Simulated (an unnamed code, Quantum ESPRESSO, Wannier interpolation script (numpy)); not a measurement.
**Berry curvature and Hall response of 1 ML Cr on Nb(110), 1 substrate layers**

Wanted: a Wannier model of 1 ML Cr on Nb(110), 1 substrate layers with spin–orbit coupling, checked against the run, and its Hall response.

Calculated with the unnamed code; PBE, plane waves, spinors with spin–orbit coupling; Wannier interpolation.

### Step 1. The starting structure

The cell holds 2 atoms: 1 Nb and 1 Cr. Its edges and angles: a = 2.882 Å, b = 2.882 Å, c = 16.153 Å, α = 90.0°, β = 90.0°, γ = 109.5°. pseudomorphic film on a typed substrate lattice, hard-sphere layer spacings, unrelaxed, 14 A of vacuum. Vacuum lies along c.

 

### Step 2. The state with spin–orbit coupling

Anomalous and spin Hall currents need spin–orbit coupling here, so the states are spinors from the start. The run fixes the density and the energy scale for the windows of the Wannier step. With the coupling on, the direction of the moments lowers the symmetry and decides which components may be finite. A path through the zone is solved too, as a test for the model.

Starting order: parallel moments, majority spin along (0.00, 0.00, 1.00).

The input, input.yaml:

```yaml
crystal:
  lattice:
    - [1.66395, -2.353181, 0.0]
    - [1.66395, 2.353181, 0.0]
    - [0.0, 0.0, 16.15296]
  atoms:
    - { symbol: Nb, position: [0.0, 0.0, 0.433357] }
    - { symbol: Cr, position: [0.5, 0.5, 0.566643], spin: 2.5, spin_axis: [0.0, 0.0, 1.0] }
kpoints:
  mp_grid: { grid: [8, 8, 1] }
  band_path:
    path:
      - [0.0, 0.0, 0.0]
      - [0.5, -0.5, 0.0]
      - [0.6250000364, -0.3749999636, 0.0]
      - [0.3749999636, 0.3749999636, 0.0]
      - [0.0, 0.0, 0.0]
      - [0.5, 0.0, 0.0]
    npoints: 15
scf:
  occupations: { method: fermi_dirac, width: 0.05 }
  n_extra_bands: 27
  max_iter: 120
hamiltonian:
  xc: pbe
  pseudopotentials: { kind: nc_fr }
magnetization:
  noncollinear: true
  spin_orbit: true
basis:
  ecutwfc: 1020.0
output:
  write_bands: true
  eigenvalues: true
checkpoint:
  write: ck
```

Launch:

```console
> dft run input.yaml --threads 2 --pin off --max-ram 6144MiB --backend cpu --events-out ev --progress --plain --runs-dir out
```

Numbers of over 12 decimals in the logs are rounded to 6 here.

The program printed:

```text
Warning: basis.ecutwfc = 1020 eV is below the records' recommended 1278.935154 eV, and the density's cutoff is lower with it unless basis.ecutrho_ratio is high enough to keep the records' density cutoff: compare with a run at a higher cutoff
scf.n_extra_bands = 27 over 27 filled bands (N_el = 27.0): the run solves 54 bands
Engine: dft, aarch64-unknown-linux-gnu
Pseudopotentials: kind: nc_fr
Pseudopotential: Nb, nc_fr, valence charge 13, recommended cutoff 1115.666836 eV (normal), Nb.nc_fr.paw (PseudoDojo's, or run here from an input of PseudoDojo's: the run reads no file of this project's for it)
Pseudopotential: Cr, nc_fr, valence charge 14, recommended cutoff 1278.935154 eV (normal), Cr.nc_fr.paw (PseudoDojo's, or run here from an input of PseudoDojo's: the run reads no file of this project's for it)
Functional definition: PBE
  parameter kappa = 0.804
  parameter beta = 0.066725
  exchange = pbe_x(kappa = kappa, mu = beta*pi^2/3)
  correlation = pbe_c(beta = beta)
Crystal: 2 atoms, lattice volume = 126.496 Å³
Basis set: ecut = 1020 eV, 9429 PW (Γ)
Bands: 54, of which v1, the nominal top of the filled ones, is band 27 counted from 1 (26 counted from 0)
Symmetry: 2 space group operations + 2 with time reversal
Magnetic group: BNS 35.168 (UNI 266), of the structure as read, at distance tolerance 5.0e-5 Å
k-points: 21 of 64 (time reversal used)
Projection manifold: j_resolved (fully-relativistic pseudo-atomic orbitals)
Non-local potential: Nb, projectors of the file, l = 0: 2, l = 1: 4, l = 2: 4
Non-local potential: Cr, projectors of the file, l = 0: 2, l = 1: 4, l = 2: 4
Initial density: superposition of atomic densities (neutral atoms: chi_scale 0, normalization atom)
Starting moments: Σ|m| = 2.5 μB on 1 of 2 sites
Initial wavefunctions: pseudopotential atomic-orbital guess
Functional: x = pbe(κ = 0.804, μ = 0.219515), c = pbe(β = 0.066725)
SCF iter   1: F=—  HF=-4116.022241 eV  |F-HF|=—  |Δ(HF+E_count)|=         —  Δρ=1.07e-1  dr2=3.53e1  dr2_m=1.50e0  ethr=3.10e-3  |M|=1.73e0 ∫|m|=2.05e0 μB  |m|>n=1.2e-1 m-floor=1.2e-1 τ_xc=0.0e0 mc-row=1.2e-1  β_m=0.30  ⟨swp⟩=11.6  Hψ=8515  notcnv=0  defer=256
preconditioner: auto → none  [metal: Δε(μ)=0.038 eV  Ē_g=7.567 eV  σ=0.050 eV  W_gap=0.19  n_scr=10 (ndim 8)  ℏωp=11.0 eV  f_vac=0.591  D(μ)=3.12/eV (n_scr^D=10)  sad-step TF]
SCF iter   2: F=—  HF=-4115.668789 eV  |F-HF|=—  |Δ(HF+E_count)|=   3.53e-1  Δρ=1.11e-1  dr2=5.48e1  dr2_m=2.97e-1  ethr=3.10e-3  |M|=2.41e0 ∫|m|=2.77e0 μB  |m|>n=2.1e-2 m-floor=2.2e-2 τ_xc=1.7e-3 mc-row=2.2e-2 uncertified=378  β_m=1.00  ⟨swp⟩=4.0  Hψ=2662  notcnv=0  defer=319
SCF iter   3: F=—  HF=-4115.921497 eV  |F-HF|=—  |Δ(HF+E_count)|=   2.53e-1  Δρ=1.06e-1  dr2=7.53e1  dr2_m=6.36e-1  ethr=3.10e-3  |M|=1.84e0 ∫|m|=2.24e0 μB  |m|>n=3.2e-2 m-floor=3.2e-2 τ_xc=1.1e-3 mc-row=3.2e-2 uncertified=20178  β_m=0.30  ⟨swp⟩=5.0  Hψ=2911  notcnv=0  defer=304
SCF iter   4: F=—  HF=-4113.634568 eV  |F-HF|=—  |Δ(HF+E_count)|=    2.29e0  Δρ=3.48e-2  dr2=9.35e0  dr2_m=1.14e-1  ethr=3.10e-3  |M|=2.30e0 ∫|m|=2.93e0 μB  |m|>n=3.8e-2 m-floor=7.4e-2 τ_xc=2.0e-3 mc-row=7.4e-2 uncertified=13352  β_m=1.00  ⟨swp⟩=3.3  Hψ=2106  notcnv=0  defer=309
SCF iter   5: F=—  HF=-4113.590241 eV  |F-HF|=—  |Δ(HF+E_count)|=   4.43e-2  Δρ=2.41e-2  dr2=5.16e0  dr2_m=7.60e-2  ethr=3.10e-3  |M|=2.62e0 ∫|m|=3.22e0 μB  |m|>n=1.4e-3 m-floor=1.4e-3 τ_xc=4.7e-3 mc-row=1.4e-3 uncertified=11982  β_m=1.00  ⟨swp⟩=2.5  Hψ=1536  notcnv=0  defer=315
SCF iter   6: F=—  HF=-4113.541016 eV  |F-HF|=—  |Δ(HF+E_count)|=   4.92e-2  Δρ=2.47e-2  dr2=4.05e-1  dr2_m=1.76e-1  ethr=3.10e-3  |M|=3.03e0 ∫|m|=3.74e0 μB  |m|>n=3.3e-5 m-floor=3.3e-5 τ_xc=8.8e-3 mc-row=3.3e-5 uncertified=2052  β_m=1.00  ⟨swp⟩=2.1  Hψ=1162  notcnv=0  defer=311
SCF iter   7: F=—  HF=-4113.586846 eV  |F-HF|=—  |Δ(HF+E_count)|=   4.58e-2  Δρ=1.09e-2  dr2=1.81e-2  dr2_m=3.46e-2  ethr=1.50e-3  |M|=3.23e0 ∫|m|=3.99e0 μB  |m|>n=5.4e-6 m-floor=5.4e-6 τ_xc=1.2e-2 mc-row=5.4e-6 uncertified=25499  β_m=1.00  ⟨swp⟩=2.2  Hψ=1387  notcnv=0  defer=314
SCF iter   8: F=—  HF=-4113.606740 eV  |F-HF|=—  |Δ(HF+E_count)|=   1.99e-2  Δρ=3.49e-3  dr2=1.72e-2  dr2_m=3.54e-3  ethr=6.71e-5  |M|=3.34e0 ∫|m|=4.09e0 μB  |m|>n=0.0e0 m-floor=0.0e0 τ_xc=1.5e-2 mc-row=0.0e0 uncertified=27662  β_m=0.30  ⟨swp⟩=2.5  Hψ=1731  notcnv=0  defer=317
Mixer restart at iter 8: flushing history
spin-set hold released at iteration 8 (site moments contracting): the magnetisation degrees of freedom join the quasi-Newton model from the next iteration; the mixer history was flushed
SCF iter   9: F=—  HF=-4113.633463 eV  |F-HF|=—  |Δ(HF+E_count)|=   2.67e-2  Δρ=1.19e-2  dr2=8.12e-1  dr2_m=2.72e-2  ethr=6.38e-5  |M|=3.35e0 ∫|m|=4.21e0 μB  |m|>n=3.6e-2 m-floor=3.7e-2 τ_xc=1.6e-2 mc-row=3.7e-2 uncertified=18085  β_m=0.07  ⟨swp⟩=2.0  Hψ=1293  notcnv=0  defer=317  recentre
[...]
SCF iter  21: F=-4113.614164 eV  HF=-4113.614164 eV  |F-HF|=2.61e-7  |Δ(HF+E_count)|=   1.07e-6  Δρ=1.79e-5  dr2=4.78e-7  dr2_m=1.45e-7  ethr=1.75e-9  |M|=3.49e0 ∫|m|=4.27e0 μB  |m|>n=0.0e0 m-floor=0.0e0 τ_xc=2.0e-2 mc-row=0.0e0 uncertified=2693  β_m=0.67  ⟨swp⟩=2.9  Hψ=1543  notcnv=0  defer=320
SCF iter  22: F=-4113.614164 eV  HF=-4113.614165 eV  |F-HF|=5.85e-7  |Δ(HF+E_count)|=   2.08e-7  Δρ=9.16e-6  dr2=6.86e-7  dr2_m=4.56e-8  ethr=1.75e-9  |M|=3.49e0 ∫|m|=4.27e0 μB  |m|>n=0.0e0 m-floor=0.0e0 τ_xc=2.0e-2 mc-row=0.0e0 uncertified=2720  β_m=0.55  ⟨swp⟩=2.0  Hψ=1059  notcnv=0  defer=320
iter 23 met the thresholds in force, and the SCF goes on: an eigenvalue changes by 1.32 meV, over its tolerance of 0.50 meV (output.eigenvalues, Limitations)
SCF iter  23: F=-4113.614164 eV  HF=-4113.614165 eV  |F-HF|=6.24e-8  |Δ(HF+E_count)|=   2.16e-8  Δρ=6.40e-6  dr2=9.47e-8  dr2_m=2.48e-8  ethr=3.70e-10  |M|=3.49e0 ∫|m|=4.27e0 μB  |m|>n=0.0e0 m-floor=0.0e0 τ_xc=2.0e-2 mc-row=0.0e0 uncertified=2693  β_m=0.50  ⟨swp⟩=17.5  Hψ=7916  notcnv=0
iter 24 met the thresholds in force, and the SCF goes on: an eigenvalue changes by 1.10 meV, over its tolerance of 0.50 meV (output.eigenvalues, Limitations)
SCF iter  24: F=-4113.614164 eV  HF=-4113.614165 eV  |F-HF|=6.25e-8  |Δ(HF+E_count)|=   1.08e-8  Δρ=4.69e-6  dr2=7.53e-8  dr2_m=1.37e-8  ethr=3.51e-10  |M|=3.49e0 ∫|m|=4.27e0 μB  |m|>n=0.0e0 m-floor=0.0e0 τ_xc=2.0e-2 mc-row=0.0e0 uncertified=2697  β_m=1.00  ⟨swp⟩=2.1  Hψ=3008  notcnv=0
Mixer restart at iter 24: flushing history
SCF iter  25: F=-4113.614123 eV  HF=-4113.614166 eV  |F-HF|=4.35e-5  |Δ(HF+E_count)|=   1.50e-6  Δρ=7.54e-5  dr2=4.48e-5  dr2_m=4.91e-7  ethr=2.79e-10  |M|=3.49e0 ∫|m|=4.27e0 μB  |m|>n=0.0e0 m-floor=0.0e0 τ_xc=2.0e-2 mc-row=0.0e0 uncertified=2701  β_m=1.00  ⟨swp⟩=3.1  Hψ=1452  notcnv=0  κ⁻¹=1.0e0(r=1)
SCF iter  26: F=-4113.614164 eV  HF=-4113.614165 eV  |F-HF|=1.39e-7  |Δ(HF+E_count)|=   1.47e-6  Δρ=1.03e-5  dr2=1.69e-7  dr2_m=2.16e-8  ethr=2.79e-10  |M|=3.49e0 ∫|m|=4.27e0 μB  |m|>n=0.0e0 m-floor=0.0e0 τ_xc=2.0e-2 mc-row=0.0e0 uncertified=2694  β_m=1.00  ⟨swp⟩=3.0  Hψ=1471  notcnv=0  κ⁻¹=1.7e-3(r=2)
SCF iter  27: F=-4113.614165 eV  HF=-4113.614165 eV  |F-HF|=1.39e-8  |Δ(HF+E_count)|=   3.07e-8  Δρ=4.08e-6  dr2=1.91e-8  dr2_m=8.71e-9  ethr=2.79e-10  |M|=3.49e0 ∫|m|=4.27e0 μB  |m|>n=0.0e0 m-floor=0.0e0 τ_xc=2.0e-2 mc-row=0.0e0 uncertified=2699  ⟨swp⟩=3.4  Hψ=2550  notcnv=0
at 2 of the mixer's solves, the last at iteration 16, it left a direction of its history that read negative out of its fit and stepped the other way along it
SCF 1 converged in 27 iterations: F = -4113.614165 eV  dr2 = 1.91e-8
NSCF: frozen V_eff on 76 k-points
SCF converged after 27 iterations
an eigenvalue changed by more than its tolerance at an iteration that met the thresholds in force, so the SCF went on 2 times, its first undamped step at iteration 24: the last check found none over its tolerance
Magnetization: |M| = 3.4869 μB,  M = (+0.0000, -0.0000, +3.4869) μB
Absolute magnetization: 4.2698 μB (∫|m|)
  site 0: m = (+0.0000, -0.0000, -0.2274) μB, |m| = 0.2274 μB  (R = 1.12 Å)
  site 1: m = (-0.0000, -0.0000, +3.3161) μB, |m| = 3.3161 μB  (R = 1.12 Å)
Free energy (F): -4113.614165 eV
Harris-Foulkes:  -4113.614165 eV  (|F-HF|=1.39e-8)
Internal energy: -4113.588172 eV  (E = F + TS)
E sigma→0 (E₀):  -4113.601168 eV
Entropy (-TS):   -0.025993 eV (-12.996 meV/atom)
Fermi energy:    1.596692 eV
--- Per-component energies (eV) ---
  E_band       = -665.162129
  E_kinetic    = 1554.005311
  E_local      = -15786.000586  (includes V_loc(G=0)·N_el)
  E_nonlocal   = 27.788586
  E_hartree    = 7085.757379
  E_xc         = -713.489381
  E_vxc        = -632.476989  (∫ρ·V_xc dr)
  E_ewald      = 3718.350520
  E_smearing   = -0.025993  (= −TS)
  E_closure    = -0.000000  (closes the sum)
  Σ components = -4113.614165   (vs F -4113.614165, Δ=0.00e0)
--- Band table (eV; the first three rows and the last of 21) ---
  k-point 0: bands = [... 23 lower, 0.6270, 0.8082, 0.8464, 1.0889, 1.1369, 1.7170, 2.2599, 2.4541, ... 23 higher]
  k-point 1: bands = [... 23 lower, 0.5545, 0.7935, 0.9426, 1.0620, 1.1892, 1.9009, 2.1234, 2.4282, ... 23 higher]
  k-point 2: bands = [... 23 lower, 0.6354, 0.7170, 0.9810, 1.1272, 1.5036, 1.7876, 2.1213, 2.4686, ... 23 higher]
  k-point 20: bands = [... 23 lower, 0.7746, 1.3094, 1.4587, 1.9314, 2.9986, 3.1844, 3.5563, 3.9525, ... 23 higher]
```

The job ended after 3.9 min (2 threads of Arm Neoverse V2, shared host; peak memory 2 GiB; 7.7 min of CPU time).

This step gave:

```yaml
fermi_energy: 1.597 eV
magnetization: 3.487 μB
```

Spin moment about the atom, smooth weight 0.5 Å wide by atom:

| atom | x (μB) | y (μB) | z (μB) | size |
| --- | --- | --- | --- | --- |
| Nb1 | 0.00 | 0.00 | -0.19 | 0.19 |
| Cr2 | 0.00 | 0.00 | 3.09 | 3.09 |

The run ends ferromagnetic, in the typed pattern.

The cutoff lies under the one recommended for these potentials, to save time; total energies need not be converged at it.

### Step 3. The Wannier set

The dense sums are done on a tight-binding model made from this coarse mesh. The frozen window covers the Fermi energy, where the model has to be best; the outer window reaches high to give the trial orbitals states to project on.

Trial orbitals: Nb 5s, Nb 5p, Nb 4d, Cr 4s, Cr 4p and Cr 3d (36 spinor functions). The windows are counted from the Fermi energy of the run before: outer to 38.0 eV above it, frozen to 3.0 eV.

input.yaml, the sections that differ from step 2:

```yaml
kpoints:
  mp_grid: { grid: [8, 8, 1] }
checkpoint:
  read: ck
  post_process_only: true
output:
  wannier:
    kmesh: [5, 5, 1]
    projections:
      - { species: Nb, l: s, shell: 5 }
      - { species: Nb, l: p, shell: 5 }
      - { species: Nb, l: d, shell: 4 }
      - { species: Cr, l: s, shell: 4 }
      - { species: Cr, l: p, shell: 4 }
      - { species: Cr, l: d, shell: 3 }
    seedname: w
    disentanglement:
      window: [-4.23, 39.6]
      frozen_window: [-4.23, 4.6]
      conv_tol: 1.0e-07
      mix: 1.0
    minimise: true
    conv_tol: 1.0e-05
    max_iter: 1500
    write_tb: true
    ahc: { kmesh: [20, 20, 1], sigma_tolerance_s_per_cm: 50.0 }
# crystal, scf, hamiltonian, magnetization, basis: as in step 2
```

The program printed:

```text
[...]
Nb: the file doesn't list 5p, so it is added from the neutral free atom
Cr: the file doesn't list 4p, so it is added from the neutral free atom
[...]
Crystal: 2 atoms, lattice volume = 126.496 Å³
Basis set: ecut = 1020 eV, 9429 PW (Γ)
Bands: 54, of which v1, the nominal top of the filled ones, is band 27 counted from 1 (26 counted from 0)
Symmetry: 2 space group operations + 2 with time reversal
[...]
k-points: 21 of 64 (time reversal used)
Projection manifold: j_resolved (fully-relativistic pseudo-atomic orbitals)
[...]
Stability of the state it starts from, as read at its close in the noncollinear treatment: not read negative (Ritz values of 1 − χ₀K, real part plus size of imaginary part, from 0.46 to 0.62, by the mixing steps under the symmetry group of the SCF that read it, where an eigenvalue check first deferred convergence)
Starting moments: Σ|m| = 2.5 μB on 1 of 2 sites; this step starts from the density that it was given
[...]
NSCF: frozen V_eff on 21 k-points
SCF 1: post-processed at a frozen density
[...]
WARN: eigensolver did not converge (k=6): 1 band(s) unlocked after 2 eigensolves, warm-restarted (20 sweeps on the last) at ethr=2.79e-12 eV (storage-precision floor; scheduled 1.00e-12 eV) (lowest unlocked band 53, counted from 0; max residual 5.37e-4 eV among the unlocked bands, 5.37e-4 eV over every band; other slots of this pass that fall short are told together in one closing line; warning suppressed until the next SCF loop or pass starts)
WARN: eigensolver did not converge in 3 slots of this pass, the one above among them; of largest residual over every band (k=9): 1 band(s) unlocked (lowest unlocked band 53, counted from 0; max residual 6.32e-4 eV among the unlocked bands, 6.32e-4 eV over every band); of lowest unlocked band (k=6): band 53
the Wannier pass solved 11 of the 25 points of its mesh, and has the states at the others by symmetry: states obtained by the crystal's operations at points that were solved too leave a residual of 2.31e-13 eV (read by the count's bands and the next), within 1.67e-5 eV
[...]
post-processed at a frozen density (a non-self-consistent diagonalisation pass)
Frozen density: held to its close (this run's Kohn–Sham map moves it by 1.001 times the closing residual that it is held to, a close tighter than 2.5e-8 e/Å³ being held as that figure; up to 4 times is held)
Magnetization: |M| = 3.4869 μB,  M = (+0.0000, -0.0000, +3.4869) μB
Absolute magnetization: 4.2698 μB (∫|m|)
  site 0: m = (-0.0000, -0.0000, -0.2274) μB, |m| = 0.2274 μB  (R = 1.12 Å)
  site 1: m = (-0.0000, -0.0000, +3.3161) μB, |m| = 3.3161 μB  (R = 1.12 Å)
Free energy (F): -4113.614165 eV
[...]
Internal energy: -4113.588172 eV  (E = F + TS)
E sigma→0 (E₀):  -4113.601168 eV
Entropy (-TS):   -0.025993 eV (-12.996 meV/atom)
Fermi energy:    1.596692 eV
[...]
--- Band table (eV; the first three rows and the last of 21) ---
  k-point 0: bands = [... 23 lower, 0.6270, 0.8082, 0.8464, 1.0889, 1.1369, 1.7170, 2.2599, 2.4541, ... 23 higher]
  k-point 1: bands = [... 23 lower, 0.5545, 0.7935, 0.9426, 1.0620, 1.1892, 1.9009, 2.1234, 2.4282, ... 23 higher]
  k-point 2: bands = [... 23 lower, 0.6354, 0.7170, 0.9810, 1.1272, 1.5036, 1.7876, 2.1213, 2.4686, ... 23 higher]
  k-point 20: bands = [... 23 lower, 0.7746, 1.3094, 1.4587, 1.9314, 2.9986, 3.1844, 3.5563, 3.9525, ... 23 higher]
Wannier search: line search 1 of at most 1500: gauge-dependent spread (as the search counts it) 65.3373851 Å², largest recent change 1.1e0 Å² and fall left 1.9e1 Å² against conv_tol 1.0e-5 Å², 0 stops escaped
```

Elapsed: 11 min, on 2 threads; peak memory 2.9 GiB; 22 min of CPU time.

Read from the output:

- gauge-invariant spread: 31.90 Å²
- total spread: 34.84 Å²
- line searches of the spread: 58
- subspace iterations: 1920
- mean miss of frozen states between mesh points: 0.01409 eV

w.ahc.toml

```text
mesh = [20, 20, 1]
sigma_tolerance_s_per_cm = 50.0
# the errors of sigma are of its sum over the zone: they say nothing of the Wannier model that is summed
dis_n_iter = 1920
dis_converged = true
minimise_n_iter = 58
minimise_converged = true
minimise_end = "settled"
b_vectors_match_mmn = true
fermi_source = "both-meshes"

[[fermi]]
fermi_ev = 1.5938
sigma_source = "wannier-interpolation"
sigma_s_per_cm = [1.3364, -0.4743, -56.2044]

[fermi.scan]
fermi_ev = 1.5938
bz_sum = "stratified"
sigma_s_per_cm = [1.3364, -0.4743, -56.2044]
sigma_error_s_per_cm = [1.6047, 2.1207, 9.8399]
stratified_sigma_s_per_cm = [1.3364, -0.4743, -56.2044]
stratified_standard_error_s_per_cm = [1.6047, 2.1207, 9.8399]
near_crossing_error_s_per_cm = 18.1420
filled_states_min_max = [10, 12]
cells_refined = 0

[fermi.scan.terms_ang2]
omega_bar = [0.0001, 0.0002, 0.0030]
d_a = [-0.0070, 0.0022, 0.0166]
d_d = [0.0000, 0.0000, 0.2723]
```

The run warns that some states missed the solver's threshold; the test on the path below shows whether that reached the model.

(Continued in part 2 of 2.)

[Logs and program files are shortened in this print: banners, set-up blocks, solver, clock and traceback lines can be left out without a mark of their own.]

[Logs are printed without paths, hosts, clocks, repeated set-up lines and the standing remarks that a program may print on its own settings, such as how far it seeks lower states.]

[Hosts, paths, dates, database ids (printed as entryN), source tags and the programs' standing remarks are cut or masked in the printed files.]

[Where a cell is said to come from a database of computed structures, the database is the Materials Project.]

[Lattice constants of own cells that a recipe calls measured were typed without a cited source.]

[This study's Quantum ESPRESSO runs used version 7.5.]
